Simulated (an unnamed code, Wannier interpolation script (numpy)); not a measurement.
# Is 1T NiF2 monolayer topological?

Aim: the topological invariants of the filled bands of 1T NiF2 monolayer with spin–orbit coupling.

Program: the unnamed code. Level of theory: PBE, plane waves, spinors with spin–orbit coupling. Results are calculated unless marked as measured.

This is a report of a sequence of runs, with most program output left out.

## Step 1: Set-up

The cell holds 3 atoms: 1 Ni and 2 F. Its edges and angles: a = 2.483 Å, b = 2.483 Å, c = 15.090 Å, α = 90.0°, β = 90.0°, γ = 120.0°. own sheet built from covalent radii, 13 A of vacuum; start for a relaxation. Vacuum lies along c.

 

## Step 2: Coarse relaxation

The built sheet is only a guess, so atoms and in-plane cell are relaxed first, cheaply: no spin–orbit coupling and a coarse mesh. The height of the cell is held.

input.yaml reads:

```yaml
crystal:
  lattice:
    - [2.48332, 0.0, 0.0]
    - [-1.24166, 2.150618, 0.0]
    - [0.0, 0.0, 15.09]
  atoms:
    - { symbol: Ni, position: [0.0, 0.0, 0.5], spin: 2.0 }
    - { symbol: F, position: [0.33333333, 0.66666667, 0.56921041] }
    - { symbol: F, position: [0.66666667, 0.33333333, 0.43078959] }
magnetization:
  spin_polarized: true
kpoints:
  mp_grid: { grid: [8, 8, 1] }
scf:
  occupations: { method: fermi_dirac, width: 0.05 }
  max_iter: 100
  lower_state_search: "off"
hamiltonian:
  xc: pbe
  pseudopotentials: { kind: paw, paw: { folder: soft_1 } }
relax:
  adjacent_minimum: "off"
  f_tol: 0.05
  max_steps: 40
  cell: { fix: [c, alpha, beta] }
```

Started as:

```bash
$ dft run input.yaml --threads 4 --pin off --max-ram 10240MiB --backend cpu --events-out ev --progress --plain --runs-dir out
```

The job ended after 6.5 s (4 threads of Intel Xeon 6975P-C (Granite Rapids), shared host; peak memory 0.45 GiB; 21 s of CPU time).

Step by step:

| step | energy less that of the first step (eV) | largest force component (eV/Å) | pressure (GPa) | volume (Å³) |
| --- | --- | --- | --- | --- |
| 1 | 0.0000 | 6.6564 | 36.59 | 80.59 |
| 2 | -1.9228 | 3.3893 | 19.36 | 88.66 |
| 3 | -2.9091 | 1.1757 | 7.72 | 97.15 |
| 4 | -3.1886 | 0.1591 | 0.59 | 105.87 |
| 5 | -3.1924 | 0.0299 | -0.44 | 107.23 |
| 6* | -3.4770 | 0.0466 | 3.16 | 107.23 |
| 7 | -3.6068 | 0.1692 | 1.44 | 113.34 |
| 8 | -3.6789 | 0.1049 | -0.19 | 122.85 |
| 9 | -3.6792 | 0.0161 | -0.08 | 123.35 |
| 10 | -3.6796 | 0.0031 | -0.01 | 123.20 |
| 11* | -3.7198 | 0.0083 | 0.36 | 123.20 |
| 12 | -3.7217 | 0.0048 | 0.09 | 124.86 |
| 13 | -3.7214 | 0.0042 | 0.00 | 125.50 |
| 14* | -3.7237 | 0.0038 | 0.00 | 125.50 |

Relaxation steps marked * repeat the geometry before them on a plane-wave basis chosen anew for their cell, so energy and pressure can jump there.

Forces are held to the 12 operations that the run works with; a distortion that breaks them can't arise in this run.

| cell as run | before | after | change |
| --- | --- | --- | --- |
| a (Å) | 2.483 | 3.099 | +24.8 % |
| b (Å) | 2.483 | 3.099 | +24.8 % |

The atoms that moved most (Å, along periodic axes as changes of fractional coordinates times the final cell, across vacuum about the mean position):

| atom | dx | dy | dz | length |
| --- | --- | --- | --- | --- |
| F3 | 0.000 | 0.000 | 0.064 | 0.064 |
| F2 | 0.000 | 0.000 | -0.064 | 0.064 |

The relaxed structure:

```cif
data_structure
_symmetry_space_group_name_H-M 'P 1'
_symmetry_Int_Tables_number 1
_cell_length_a 3.0990
_cell_length_b 3.0990
_cell_length_c 15.0900
_cell_angle_alpha 90.000
_cell_angle_beta 90.000
_cell_angle_gamma 120.000
_cell_volume 125.50
loop_
_atom_site_label
_atom_site_type_symbol
_atom_site_fract_x
_atom_site_fract_y
_atom_site_fract_z
_atom_site_occupancy
Ni1 Ni 0.00000 0.00000 0.50000 1
F2 F 0.33333 0.66667 0.56500 1
F3 F 0.66667 0.33333 0.43500 1
```

## Step 3: Relaxation

A finer mesh and a tighter force limit carry the relaxation on; a new start also renews the basis for the changed cell.

input.yaml, the sections that differ from step 2:

```yaml
crystal:
  lattice:
    - [3.0989589794, 0.0, 0.0]
    - [-1.5494794897, 2.6837772014, 0.0]
    - [0.0, 0.0, 15.09]
  atoms:
    - { symbol: Ni, position: [0.0, 0.0, 0.5], spin: 2.0 }
    - { symbol: F, position: [0.3333333333, 0.6666666667, 0.5649972068] }
    - { symbol: F, position: [0.6666666667, 0.3333333333, 0.4350027932] }
kpoints:
  mp_grid: { grid: [9, 9, 1] }
relax:
  adjacent_minimum: "off"
  f_tol: 0.01
  max_steps: 60
  cell: { fix: [c, alpha, beta] }
# magnetization, scf, hamiltonian: as in step 2
```

It took 1.3 s on 4 threads; peak memory 0.45 GiB; 4.4 s of CPU time.

Little changed from the start: no atom moved by 0.005 Å and no cell edge by 0.1 %.

The relaxations use PAW potentials, the runs below norm-conserving ones.

## Step 4: Self-consistent run, the unnamed code

Spin–orbit coupling can change the order of the bands, so the run uses two-component states.

Starting order: parallel moments, majority spin along (0.00, 0.00, 1.00).

input.yaml reads:

```yaml
crystal:
  lattice:
    - [3.0989589794, 0.0, 0.0]
    - [-1.5494794897, 2.6837772014, 0.0]
    - [0.0, 0.0, 15.09]
  atoms:
    - { symbol: Ni, position: [0.0, 0.0, 0.5], spin: 2.0, spin_axis: [0.0, 0.0, 1.0] }
    - { symbol: F, position: [0.3333333333, 0.6666666667, 0.5649972068] }
    - { symbol: F, position: [0.6666666667, 0.3333333333, 0.4350027932] }
kpoints:
  mp_grid: { grid: [8, 8, 1] }
  band_path:
    path:
      - [0.0, 0.0, 0.0]
      - [0.5, 0.0, 0.0]
      - [0.3333333333, 0.3333333333, 0.0]
      - [0.0, 0.0, 0.0]
    npoints: 15
scf:
  occupations: { method: fermi_dirac, width: 0.05 }
  n_extra_bands: 6
  max_iter: 120
  lower_state_search: "off"
hamiltonian:
  xc: pbe
  pseudopotentials: { kind: nc_fr }
magnetization:
  noncollinear: true
  spin_orbit: true
basis:
  ecutwfc: 1070.0
output:
  write_bands: true
  eigenvalues: true
checkpoint:
  write: ck
```

It took 23 s on 4 threads; peak memory 1.6 GiB; 92 s of CPU time.

Read from the output:

```yaml
fermi_energy: -2.718 eV
gap_the_smaller_of_mesh_and_path: 1.48 eV
magnetization: 1.994 μB
```

The run ends ferromagnetic, in the typed pattern.

The cutoff lies under the one recommended for these potentials, to save time; total energies need not be converged at it.

## Step 5: Topological invariants

The run restarts from the converged density, follows the filled states over planes of the zone, and reads parities where the symmetry of the state allows it.

input.yaml, the sections that differ from step 4:

```yaml
kpoints:
  mp_grid: { grid: [8, 8, 1] }
checkpoint:
  read: ck
output:
  topological_invariants: true
# crystal, scf, hamiltonian, magnetization, basis: as in step 4
```

It took 15 s on 4 threads; peak memory 1.6 GiB.

Planes of the zone:

| normal | place | result |
| --- | --- | --- |
| b3 | centre | Chern number 0 |

All planes carry Chern number 0, so the filled bands give no quantised Hall current.

## Step 6: Outcome

```json
{"direct gap between filled and empty bands": "open", "Chern numbers of the planes": "0"}
```

In words: All planes carry Chern number 0, so the filled bands give no quantised Hall current. The typed magnetic state was kept; it was not shown to be the lowest, and a real sample may order otherwise. Without a Hubbard U, semilocal functionals describe the d shells of such compounds poorly.

[Logs and program files are shortened in this print: banners, set-up blocks, solver, clock and traceback lines can be left out without a mark of their own.]

[Logs are printed without paths, hosts, clocks, repeated set-up lines and the standing remarks that a program may print on its own settings, such as how far it seeks lower states.]

[Hosts, paths, dates, database ids (printed as entryN), source tags and the programs' standing remarks are cut or masked in the printed files.]

[Where a cell is said to come from a database of computed structures, the database is the Materials Project.]

[Lattice constants of own cells that a recipe calls measured were typed without a cited source.]
